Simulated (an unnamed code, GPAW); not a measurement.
# Optical response of CaH2S2 (model structure), part 2 of 3

Wanted: where CaH2S2 (model structure) starts to absorb, how strongly, and its refractive index. The structure is a model built here, which may or may not match a known phase. It was built so: All O replaced by S in the P-3m1 structure of CaH2O2. The cell is first relaxed with the unnamed code.

GPAW 26.7.0; DFT, PBE, plane-wave PAW (GPAW data sets), scalar-relativistic, RPA, optical limit.

So far: Starting point; Relaxation.

**3. Ground state**

First the ground state: is it a metal or has it a gap?

This step: DFT, PBE, plane-wave PAW (GPAW data sets), scalar-relativistic, ground state (GPAW 26.7.0).

gs.py reads:

```python
from ase import Atoms
from ase.dft.bandgap import bandgap
from gpaw import GPAW, PW, FermiDirac

atoms = Atoms(['Ca', 'S', 'S', 'H', 'H'],
              cell=[[4.402764371826, 0.000000000000, 0.000000000000],
                    [-2.201382185913, 3.812905792878, 0.000000000000],
                    [0.000000000000, 0.000000000000, 6.219194043600]],
              scaled_positions=[[1.000000000000, 1.000000000000, 1.000000000000],
                                [0.666666666667, 0.333333333333, 0.212599101900],
                                [0.333333333333, 0.666666666667, 0.787400898100],
                                [0.666666666667, 0.333333333333, 0.429969652300],
                                [0.333333333333, 0.666666666667, 0.570030347700]],
              pbc=[True, True, True])
atoms.calc = GPAW(mode=PW(500), xc='PBE', kpts={'size': (6, 6, 4), 'gamma': True},
                  occupations=FermiDirac(0.05), maxiter=150, txt='gs.txt')
print('energy (eV)', atoms.get_potential_energy())
print('Fermi level (eV)', atoms.calc.get_fermi_level())
print('valence electrons', atoms.calc.get_number_of_electrons())
print('gap (eV)', bandgap(atoms.calc, output=None)[0])
print('direct gap (eV)', bandgap(atoms.calc, direct=True, output=None)[0])
atoms.calc.write('gs.gpw')
```

Launch:

```
> OMP_NUM_THREADS=1 python gs.py
```

Numbers of over 12 decimals in the logs are rounded to 6 here.

Log:

```text
__  _  _
 | _ |_)|_||  |
 |__||  | ||/\| - 26.7.0

Versions:
  Python: 3.12.14
  ASE:    3.29.0
  Numpy:  2.5.5
  Scipy:  1.18.1
  Libxc:  7.0.0

Input parameters:
  mode=PW(ecut=500.0),
  kpts=MonkhorstPack(size=(6, 6, 4), gamma=True),
  maxiter=150,
  occupations=Occupations(name='fermi-dirac', width=0.05, fixmagmom=False),
  xc=XC(name='PBE')

Diagonalizing LCAO Hamiltonian
Converting LCAO to pw mode

              Ca

        S

        H

            H
            S

Atoms  # Å, Bohr magnetons
|   | symbol |         x |        y |        z |    initial magnetic moments |
| 0 |     Ca |  2.201382 | 3.812906 | 6.219194 | ( 0.0000,  0.0000,  0.0000) |
| 1 |      S |  2.201382 | 1.270969 | 1.322195 | ( 0.0000,  0.0000,  0.0000) |
| 2 |      S | -0.000000 | 2.541937 | 4.896999 | ( 0.0000,  0.0000,  0.0000) |
| 3 |      H |  2.201382 | 1.270969 | 2.674065 | ( 0.0000,  0.0000,  0.0000) |
| 4 |      H | -0.000000 | 2.541937 | 3.545129 | ( 0.0000,  0.0000,  0.0000) |

Unit cell  # Å
| periodic |         x |        y |        z |  lengths |     angles |
|      yes |  4.402764 | 0.000000 | 0.000000 | 4.402764 |  90.000000 |
|      yes | -2.201382 | 3.812906 | 0.000000 | 4.402764 |  90.000000 |
|      yes |  0.000000 | 0.000000 | 6.219194 | 6.219194 | 120.000000 |

Number of symmetries: 12
Symmetry operations  # r_c * U_cc + t_c -> r_c
|    | kind |            matrix            |
|  0 |  σ   |  1, 1, 0,  0,-1, 0,  0, 0, 1 |
|  1 |  S6  |  1, 1, 0, -1, 0, 0,  0, 0,-1 |
|  2 |  E   |  1, 0, 0,  0, 1, 0,  0, 0, 1 |
|  3 |  C2  |  1, 0, 0, -1,-1, 0,  0, 0,-1 |
|  4 |  C2  |  0, 1, 0,  1, 0, 0,  0, 0,-1 |
|  5 |  C3  |  0, 1, 0, -1,-1, 0,  0, 0, 1 |
|  6 |  S6  |  0,-1, 0,  1, 1, 0,  0, 0,-1 |
|  7 |  σ   |  0,-1, 0, -1, 0, 0,  0, 0, 1 |
|  8 |  σ   | -1, 0, 0,  1, 1, 0,  0, 0, 1 |
|  9 |  i   | -1, 0, 0,  0,-1, 0,  0, 0,-1 |
| 10 |  C3  | -1,-1, 0,  1, 0, 0,  0, 0, 1 |
| 11 |  C2  | -1,-1, 0,  0, 1, 0,  0, 0,-1 |

BZ-sampling:
  Number of BZ points: 144
  Number of IBZ points: 24

  Monkhorst-Pack size: [6, 6, 4]
  Monkhorst-Pack shift: [0.083333, 0.083333, 0.125]

K-points  # in reciprocal-cell coordinates
|     |                                coordinates |     weight |
|   0 | (  0.00000000,   0.00000000,   0.00000000) | 0.00694444 |
|   1 | (  0.00000000,   0.00000000,   0.25000000) | 0.01388889 |
|   2 | (  0.00000000,   0.00000000,   0.50000000) | 0.00694444 |
|   3 | (  0.16666667,   0.00000000,  -0.25000000) | 0.04166667 |
|   4 | (  0.16666667,   0.00000000,   0.00000000) | 0.04166667 |
|   5 | (  0.16666667,   0.00000000,   0.25000000) | 0.04166667 |
|   6 | (  0.16666667,   0.00000000,   0.50000000) | 0.04166667 |
|   7 | (  0.33333333,  -0.16666667,   0.00000000) | 0.04166667 |
|   8 | (  0.33333333,  -0.16666667,   0.25000000) | 0.08333333 |
|   9 | (  0.33333333,  -0.16666667,   0.50000000) | 0.04166667 |
| ... |                                            |            |
|  23 | (  0.50000000,   0.50000000,   0.50000000) | 0.02083333 |

Plane wave coefficients: 2664
Cutoff: 500.0 eV

Spin-components: 1 (collinear spins)
Bands:           15
Projectors:      21
Spin-degeneracy: 2
Datatype:        complex128

Parallelization:
  kpt:    1
  domain: 1
  band:   1

Density:
  Valence electrons: 24.0
  Components: 1
  Grid points: [24 24 35]
  Charge: 0.0  # |e|

Potential:
  Grid points: [24 24 35]

species:
  Ca:
    name:    Calcium
    id:
    Z:       20.0
    valence: 10
    core:    10
    charge:  0.0  # [|e|]
    compensation charges:
      type: gauss
      rc: 0.37  # [Å]
      lmax: 2
    cutoffs:
      filter: 2.10  # [Å]
      core: 1.17  # [Å]
    projectors
    | kind |    occ | energy [eV] | rcut [Å] |
    |   3s |  2.000 |     -47.086 |    1.175 |
    |   4s |  2.000 |      -3.766 |    1.175 |
    |   3p |  6.000 |     -28.008 |    1.154 |
    |    p |        |      -0.797 |    1.154 |
    |    d |        |       0.000 |    0.937 |

    Using partial waves for Ca as LCAO basis

  S:
    name:    Sulfur
    id:
    Z:       16.0
    valence: 6
    core:    10
    charge:  0.0  # [|e|]
    compensation charges:
      type: gauss
      rc: 0.24  # [Å]
      lmax: 2
    cutoffs:
      filter: 1.77  # [Å]
      core: 1.66  # [Å]
    projectors
    | kind |    occ | energy [eV] | rcut [Å] |
    |   3s |  2.000 |     -17.254 |    0.974 |
    |   3p |  4.000 |      -7.008 |    0.979 |
    |    s |        |       9.957 |    0.974 |
    |    p |        |      20.203 |    0.979 |
    |    d |        |       0.000 |    0.900 |

    Using partial waves for S as LCAO basis

  H:
    name:    Hydrogen
    id:
    Z:       1.0
    valence: 1
    core:    0
    charge:  0.0  # [|e|]
    compensation charges:
      type: gauss
      rc: 0.15  # [Å]
      lmax: 2
    cutoffs:
      filter: 0.85  # [Å]
      core: 0.53  # [Å]
    projectors
    | kind |    occ | energy [eV] | rcut [Å] |
    |   1s |  1.000 |      -6.494 |    0.476 |
    |    s |        |      20.717 |    0.476 |
    |    p |        |       0.000 |    0.476 |

    Using partial waves for H as LCAO basis

Reference energy: -40251.089352  # eV

eigensolver:
  PPCG
  Converge bands: occupied
  niter=2

density mixing:
  MSR1-Mixer
  Pratt-step length: 0.05
  Maximum mixing coefficient: 0.75
  Old densities: 10
  SVD Regularization: 0.005
  Good broyden scale: 1.0
  Trust region scale: 1.0
  Backstep threshold: 4.0
  History deletion threshold: 6.0
  Fourier metric: weight=20.0, sigma=0.015

occupation numbers:
  Fermi-Dirac:
    width: 0.0500  # eV

poisson solver:
  ecut: 4000.0  # eV

xc functional:
  name: PBE with 2 nearest neighbor stencil

convergence criteria:
- Maximum [total energy] change in last 3 cyles: 0.0005 eV / valence electron
- Maximum integral of absolute [dens]ity change: 0.0001 electrons / valence electron
- Maximum integral of absolute [eigenst]ate change: 4e-08 eV^2 / valence electron
maximum number of iterations: 150

SCF iterations
|iter     |      energy | eigst |  dens |
|iter:   1||  -21.914149 | +0.22 |       |
|iter:   2||  -21.920230 | -1.28 | -0.99 |
|iter:   3||  -21.624591 | -1.32 | -1.02 |
|iter:   4||  -21.539975 | -1.69 | -1.44 |
|iter:   5||  -21.531480 | -2.45 | -1.75 |
|iter:   6||  -21.533160c| -3.66 | -2.11 |
|iter:   7||  -21.533584c| -4.65 | -2.60 |
|iter:   8||  -21.533636c| -5.66 | -3.08 |
|iter:   9||  -21.533638c| -6.76 | -3.86 |
|iter:  10||  -21.533638c| -7.72c| -4.39c|

Converged in 10 steps
Energy contributions relative to reference atoms: (reference = -40251.089352)

Energy contributions:
  Kinetic:          22.377715
  Coulomb:         -22.584786
  Zero:             -0.451495
  External:          0.000000
  Xc:              -20.875071
  Entropy:          -0.000000
  Spinorbit:         0.000000
  ----------------------------
  Free energy:     -21.533638
  Extrapolated:    -21.533638

dipole moment: (-21.802209, 12.587513, 20.531371)  # |e|*Ang

Fermi level: 2.304
Eigenvalues  # (at kpt = [0.000, 0.000, 0.000])
| band index |      eig [eV] | occ [0-2] |
|          0 |       -38.399 |     2.000 |
|        ... |               |           |
|          4 |       -11.144 |     2.000 |
|          5 |       -10.476 |     2.000 |
|          6 |        -4.233 |     2.000 |
|          7 |        -2.294 |     2.000 |
|          8 |        -0.196 |     2.000 |
|          9 |        -0.196 |     2.000 |
|         10 |         0.903 |     2.000 |
|         11 |         0.903 |     2.000 |
|         12 |         4.713 |     0.000 |
|         13 |         5.125 |     0.000 |
|         14 |         5.522 |     0.000 |

Gap: 3.648 eV
Transition (v -> c):
  (s=0, k=0, n=11, [0.00, 0.00, 0.00]) -> (s=0, k=21, n=12, [0.50, 0.50, 0.00])
Direct/indirect transitions are different
Direct gap: 3.810 eV
Transition at: (s=0, k=0, n=11, [0.00, 0.00, 0.00])

--- standard output ---
energy (eV) -21.533638
Fermi level (eV) 2.304097
valence electrons 24.0
gap (eV) 3.648441
direct gap (eV) 3.810317
```

This step gave:

* energy: -21.53 eV
* Fermi energy: 2.304 eV
* gap on the k-mesh: 3.648 eV
* direct gap on the mesh: 3.810 eV
* electrons: 24

There is a gap, 3.65 eV on this mesh (points off the mesh can give less), so no carriers' term is needed.

**4. Bands for the response**

The response needs many more empty bands than the density does.

This step: DFT, PBE, plane-wave PAW (GPAW data sets), scalar-relativistic, bands at fixed density (GPAW 26.7.0).

nscf.py reads:

```python
from ase.dft.bandgap import bandgap
from gpaw import GPAW, FermiDirac

calc = GPAW('gs.gpw').fixed_density(kpts={'size': (8, 8, 4), 'gamma': True}, nbands=53, convergence={'bands': 47},
                                    occupations=FermiDirac(0.001), txt='nscf.txt')
print('gap (eV)', bandgap(calc, output=None)[0])
print('direct gap (eV)', bandgap(calc, direct=True, output=None)[0])
print('top band over the Fermi level (eV)', min(calc.get_eigenvalues(kpt=k)[46] for k in range(len(calc.get_ibz_k_points()))) - calc.get_fermi_level())
calc.write('full.gpw', mode='all')
```

Launch:

```
> OMP_NUM_THREADS=1 python nscf.py
```

Log:

```text
Diagonalizing LCAO Hamiltonian
Converting LCAO to pw mode
convergence criteria:
- Maximum integral of absolute [eigenst]ate change: 4e-08 eV^2 / valence electron
maximum number of iterations: 150

SCF iterations
|iter     |      energy | eigst |  dens |
|iter:   1||             | +3.63 |       |
|iter:   2||             | +2.28 |       |
|iter:   3||             | +1.25 |       |
|iter:   4||             | +0.03 |       |
|iter:   5||             | -1.03 |       |
|iter:   6||             | -1.96 |       |
|iter:   7||             | -2.76 |       |
|iter:   8||             | -3.61 |       |
|iter:   9||             | -4.40 |       |
|iter:  10||             | -5.25 |       |
|iter:  11||             | -6.04 |       |
|iter:  12||             | -6.83 |       |
|iter:  13||             | -7.41c|       |
SCF steps: 13
  __  _  _
 | _ |_)|_||  |
 |__||  | ||/\| - 26.7.0

Versions:
  Python: 3.12.14
  ASE:    3.29.0
  Numpy:  2.5.5
  Scipy:  1.18.1
  Libxc:  7.0.0

Input parameters:
  mode=PW(ecut=500.0),
  convergence={'bands': 47},
  gpts=array([24, 24, 35]),
  kpts=MonkhorstPack(size=(8, 8, 4), gamma=True),
  maxiter=150,
  nbands=53,
  occupations=Occupations(name='fermi-dirac', width=0.001, fixmagmom=False),
  parallel={},
  xc=XC(name='PBE')

--- standard output ---
gap (eV) 3.648441
direct gap (eV) 3.810317
top band over the Fermi level (eV) 21.532538
```

**5. Dielectric function, RPA**

Transitions between filled and empty bands, summed over the zone, give the optical response, so mesh, band count and broadening shape it.

The induced potential is part of this response.

This step: DFT, PBE, plane-wave PAW (GPAW data sets), scalar-relativistic, RPA, optical limit (GPAW 26.7.0).

df.py reads:

```python
from gpaw.response.df import DielectricFunction

df = DielectricFunction('full.gpw', frequencies={'type': 'nonlinear', 'domega0': 0.03, 'omega2': 8},
                        ecut=50,
                        eta=0.1,
                        nbands=47,
                        txt='df.txt')
for direction in ['x', 'z']:
    df.get_dielectric_function(xc='RPA', direction=direction, filename=f'df_{direction}.csv')
```

Launch:

```
> OMP_NUM_THREADS=1 python df.py
```

Log:

```text
Using integrator: PointIntegrator
NonLinearFrequencyDescriptor(from 0.000 to 64.253 eV, 496 points)
Nonperiodic BCs:  [False False False]
Using integrator: PointIntegrator
NonLinearFrequencyDescriptor(from 0.000 to 64.253 eV, 496 points)
Nonperiodic BCs:  [False False False]

Calculating chi0 body with:
    Ground state adapter containing:
    Number of spins: 1
    Number of kpoints: 256
    Number of irreducible kpoints: 35
    Number of completely occupied states: 12
    Number of partially occupied states: 12

    Linear response parametrization:
    q_c: [0.0, 0.0, 0.0]
    Number of frequency points: 496
    Planewave cutoff: 50.0
    Number of bands: 47
    Number of planewaves: 97
    Broadening (eta): 0.1

Integrating chi0 body.

Symmetries of q_c:
    Direct symmetries (Uq -> q): 12
    Indirect symmetries (TUq -> q): 0
In total 12 allowed symmetries.

35 groups of equivalent kpoints. 86.328125% reduction.

Integral kind: spectral function

Calculating chi0 optical extensions with:
    Ground state adapter containing:
    Number of spins: 1
    Number of kpoints: 256
    Number of irreducible kpoints: 35
    Number of completely occupied states: 12
    Number of partially occupied states: 12

    Linear response parametrization:
    Number of frequency points: 496
    Planewave cutoff: 50.0
    Number of bands: 47
    Number of planewaves: 97
    Broadening (eta): 0.1
Integrating chi0 head and wings.

Symmetries of q_c:
    Direct symmetries (Uq -> q): 12
    Indirect symmetries (TUq -> q): 0
In total 12 allowed symmetries.

35 groups of equivalent kpoints. 86.328125% reduction.

Integral kind: spectral function wings
```

This step gave:

| Property | Result |
| --- | --- |
| electronic dielectric constant ε∞, mean over x, y and z (by symmetry where fewer were run) | 3.013 |

Some rows of df_x.csv (energy; Re and Im without local fields; Re and Im with them):

```text
0.000000, 3.662987, 0.000000, 3.118759, 0.000000
0.555532, 3.682364, 0.007056, 3.133485, 0.005362
1.143969, 3.747973, 0.015554, 3.183323, 0.011811
1.768324, 3.879860, 0.027490, 3.283396, 0.020844
2.431988, 4.122994, 0.047998, 3.467558, 0.036324
3.138794, 4.604573, 0.097680, 3.831987, 0.074079
3.893091, 5.702667, 0.492696, 4.602661, 0.405565
4.699832, 6.123154, 4.174152, 5.118401, 2.885722
5.564682, 2.410342, 4.231471, 2.364808, 3.569662
6.494155, 2.767415, 3.501606, 2.174558, 2.757363
7.495775, 1.162639, 3.753664, 1.252601, 2.913634
8.578281, 0.798016, 2.120005, 0.649707, 1.639964
9.751884, 0.289683, 2.976958, 0.768977, 2.090574
11.028587, 0.078941, 1.556869, 0.339766, 1.237481
12.422601, 0.628108, 1.933828, 0.926174, 1.047626
13.950874, -0.291815, 1.117078, 0.471266, 1.119322
15.633783, -0.036126, 0.643341, 0.548286, 0.910249
17.496047, 0.263541, 0.327435, 0.463545, 0.580960
19.567954, 0.480375, 0.168760, 0.521188, 0.483441
```

[end of part 2 of 3]

[Machine, clock and banner lines and Python warnings are left out of the logs.]

[Logs are printed without paths, hosts, clocks, repeated set-up lines and the standing remarks that a program may print on its own settings, such as how far it seeks lower states.]

[Hosts, paths, dates, database ids (printed as entryN), source tags and the programs' standing remarks are cut or masked in the printed files.]
